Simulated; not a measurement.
# Stretching the linear Pd chain, moments started antiparallel, part 3 of 3

Aim: how do moment and conductance of the linear Pd chain, moments started antiparallel follow its length?

DFT PBE, plane waves, PAW; relaxation of a chain's period (the session's first sound run).

So far, conductance of the lead as this run defines it (G₀): step 3 (At a set period, period over the relaxed period 0.88 …) 4.00; step 8 (period over the relaxed period 1.08, k-mesh 1×1×16) 2.50; step 9 (period over the relaxed period 1.13, k-mesh 1×1×15) 3.70; step 10 (period over the relaxed period 1.2, k-mesh 1×1×14) 1.53; step 11 (period over the relaxed period 1.3, k-mesh 1×1×13) 0.105.

## 12. The series together

Times are for 4 threads of Arm Neoverse V1, shared host. The series side by side:

| no. | period over the relaxed period | conductance of the lead as this run defines it (G₀) | absolute moment (μB) | energy at zero smearing less the lowest (eV) | time | memory (GiB) |
| --- | --- | --- | --- | --- | --- | --- |
| 1 | 0.88 | 4.000 | 0 | 1.073 | 22 s | 0.5 |
| 2 | 0.92 | 4.000 | 0 | 0.3869 | 28 s | 0.5 |
| 3 | 0.96 | 4.000 | 0 | 0.07668 | 28 s | 0.51 |
| 4 | 1 | 3.998 | 0 | 0 | 29 s | 0.65 |
| 5 | 1.04 | 2.520 | 1.396 | 0.02713 | 69 s | 0.67 |
| 6 | 1.08 | 2.500 | 1.417 | 0.1451 | 59 s | 0.67 |
| 7 | 1.13 | 3.698 | 0 | 0.4404 | 24 s | 0.55 |
| 8 | 1.2 | 1.531 | 0.6404 | 0.7714 | 70 s | 0.63 |
| 9 | 1.3 | 0.1045 | 0.9273 | 1.178 | 66 s | 0.74 |

## 13. A varied input

This step: DFT revPBE, plane waves, PAW; channels and complex bands of a perfect chain; changed: scf.occupations.method = "cold", scf.occupations.width = 0.3, hamiltonian.xc = "revpbe".

The atoms of the run at the relaxed period are kept and the input is varied, to see whether the result depends on it.

input.yaml

```yaml
crystal:
  lattice:
    - [7.5, 0.0, 0.0]
    - [0.0, 7.5, 0.0]
    - [0.0, 0.0, 4.8302636949]
  atoms:
    - { symbol: Pd, position: [0.5, 0.5, 0.0], spin: 0.6 }
    - { symbol: Pd, position: [0.5, 0.5, 0.5], spin: -0.6 }
magnetization:
  spin_polarized: true
kpoints:
  mp_grid: { grid: [1, 1, 17] }
scf:
  occupations: { method: cold, width: 0.3 }
hamiltonian:
  xc: revpbe
output:
  transmission:
    e_range: [-2, 2]
    de: 0.035
    kmesh: [1, 1]
    reduced_basis: true
    leads: [[0, 0]]
  stress: true
```

Run with:

```
dft run input.yaml --threads 4 --pin off --max-ram 8192MiB --backend cpu --events-out ev --progress --plain --runs-dir out
```

Numbers of over 12 decimals in the logs are rounded to 6 here.

What it wrote:

```text
[...]
Crystal: 2 atoms, lattice volume = 271.702 Å³
Basis set: ecut = 420 eV, 5281 PW (Γ)
Bands: 23, of which v1, the nominal top of the filled ones, is band 18 counted from 1 (17 counted from 0)
Symmetry: 16 space group operations
[...]
k-points: 9 of 17
[...]
Starting moments: Σ|m| = 1.2 μB on 2 of 2 sites
[...]
SCF iter   1: F=—  HF=-13954.182231 eV  |F-HF|=—  |Δ(HF+E_count)|=         —  Δρ=3.01e-2 (↑3.01e-2 ↓3.01e-2)  dr2=1.07e1  dr2_m=2.98e-1  M=0.000 μB ∫|m|=0.325 μB  β_m=0.30  ethr=3.10e-3  ⟨swp⟩=5.1  Hψ=895  notcnv=0
[...]
SCF iter  14: F=-13952.274166 eV  HF=-13952.274166 eV  |F-HF|=1.82e-12  |Δ(HF+E_count)|=   3.54e-9  S|Δr|=    0.00e0  Δρ=1.34e-7 (↑1.34e-7 ↓1.34e-7)  dr2=2.61e-10  dr2_m=2.62e-12  M=0.000 μB ∫|m|=0.000 μB  ethr=4.63e-12  ⟨swp⟩=3.6  Hψ=495  notcnv=0
SCF 1 converged in 14 iterations: F = -13952.274166 eV  dr2 = 2.61e-10
[...]
transmission: 12 of 72 steps passed
transmission: 18 of 72 steps passed
[...]
transmission: 72 of 72 steps passed
this state was not tested for a lower state beside it, because cold or Methfessel-Paxton smearing, or corrected tetrahedra, fill the levels in a way that the test cannot read (fill_not_monotonic; see scf.lower_state_search)
SCF converged after 14 iterations
Magnetization: 0.0000 μB (18.0000 up, 18.0000 down)
Absolute magnetization: 0.0000 μB (∫|ρ↑−ρ↓|, with the PAW one-centre terms)
[...]
Per-site moments (μB) at R_I (Å): [(-1.1293487702108026e-6, 0.996242), (1.1293487702108026e-6, 0.996242)]
Free energy (F): -13952.274166 eV
[...]
Internal energy: -13952.295309 eV  (E = F + TS)
E sigma→0 (E₀):  -13952.281214 eV
Entropy (-TS):   0.021143 eV (10.572 meV/atom)
Fermi energy:    -2.525295 eV
Step filling:    the computed levels leave a gap of 0.0004 eV = 0.0 smearing widths at the electron count; against every level under it full and every level over it empty, smearing changes F+E_penalty+E_count by -16.402 meV and its σ→0 estimate by -23.450 meV
[...]
--- Stress (GPa, compression-positive) ---
       -0.126144       0.000000       0.000000
        0.000000      -0.126144       0.000000
        0.000000       0.000000       0.469872
  P = ⅓ Tr σ = 0.0725 GPa (0.725 kbar)
--- Band table (eV; the first three rows and the last of 18) ---
  k-point 0 ↑: bands = [... 14 lower, -3.1768, -3.1574, -2.3352, -2.3352, -2.3213, 1.0558, 1.0558, 2.4646, ... 1 higher]
  k-point 1 ↑: bands = [... 14 lower, -3.1834, -3.1403, -2.3846, -2.3846, -2.3532, 1.1029, 1.1029, 2.4859, ... 1 higher]
  k-point 2 ↑: bands = [... 14 lower, -3.2032, -3.0887, -2.5242, -2.5242, -2.4490, 1.2373, 1.2373, 1.9431, ... 1 higher]
  k-point 8 ↓: bands = [... 14 lower, -3.5922, -3.5894, -3.5242, -3.5217, -1.9880, -1.6321, 3.1255, 3.1255, ... 1 higher]
--- Transmission ---
  basis      : 497 plane waves across, 6 finite elements along
  points     : 1, standing for a mesh of 1 x 1
[...]
crystal 0  : Pd2, at the sites [0, 0], period 4.8303 Å: whole cells are its period
[...]
filled         : 21.6 meV under the level at which it is neutral
    channels       : 4.000000e0 up, 4.000000e0 down
[...]
```

Run time: 21 s. Hardware: 4 threads of Arm Neoverse V1, shared host; peak memory 0.52 GiB; 76 s of CPU time.

Residual by cycle:

cycle, log10 residual and a bar from the least value:
```
        1        1.0 ##############################
        2        0.5 #############################
        3       -0.6 #########################
        5       -2.5 ####################
        6       -3.3 ##################
        7       -4.4 ###############
        8       -4.7 ##############
        9       -5.5 ###########
       10       -5.0 #############
       12       -8.2 ####
       13       -8.8 ##
       14       -9.6
```

The run finished with changed settings (scf.occupations.method = "cold", scf.occupations.width = 0.3 and hamiltonian.xc = "revpbe"); it serves as a test.

## 14. Summary of results

```json
{"relaxed cell length": "4.830 Å", "conductance at period × 0.88": "4.00 G₀", "conductance at period × 1.0": "4.00 G₀", "conductance at period × 1.13": "3.70 G₀", "conductance at period × 1.3": "0.105 G₀", "absolute moment at period × 0.88": "0 μB", "absolute moment at period × 1.0": "0 μB", "absolute moment at period × 1.3": "0.927 μB"}
```

In words: The moment is 0.00 μB at the shortest period and 0.93 μB at the longest; it jumps by 1.40 μB between two neighbouring lengths, a change of magnetic state rather than a smooth growth. The conductance goes from 4.00 G₀ at the shortest period to 0.105 G₀ at the longest, while the magnetic state changes too. At the relaxed period it is a straight line with bonds of 2.42 Å, as the straight start enforces by symmetry. Transport is coherent and elastic here: the atoms are frozen, so scattering by vibrations plays no part. No search over magnetic orders was made; another may lie lower. Conductances of a perfect chain off the multiples of half a G0 come from band edges within the thermal window; the square box also splits pairs of bands that an isolated chain keeps degenerate, which moves such edges.

[Logs are printed without paths, hosts, clocks, repeated set-up lines and the standing remarks that a program may print on its own settings, such as how far it seeks lower states.]

[Hosts, paths, dates, database ids (printed as entryN), source tags and the programs' standing remarks are cut or masked in the printed files.]
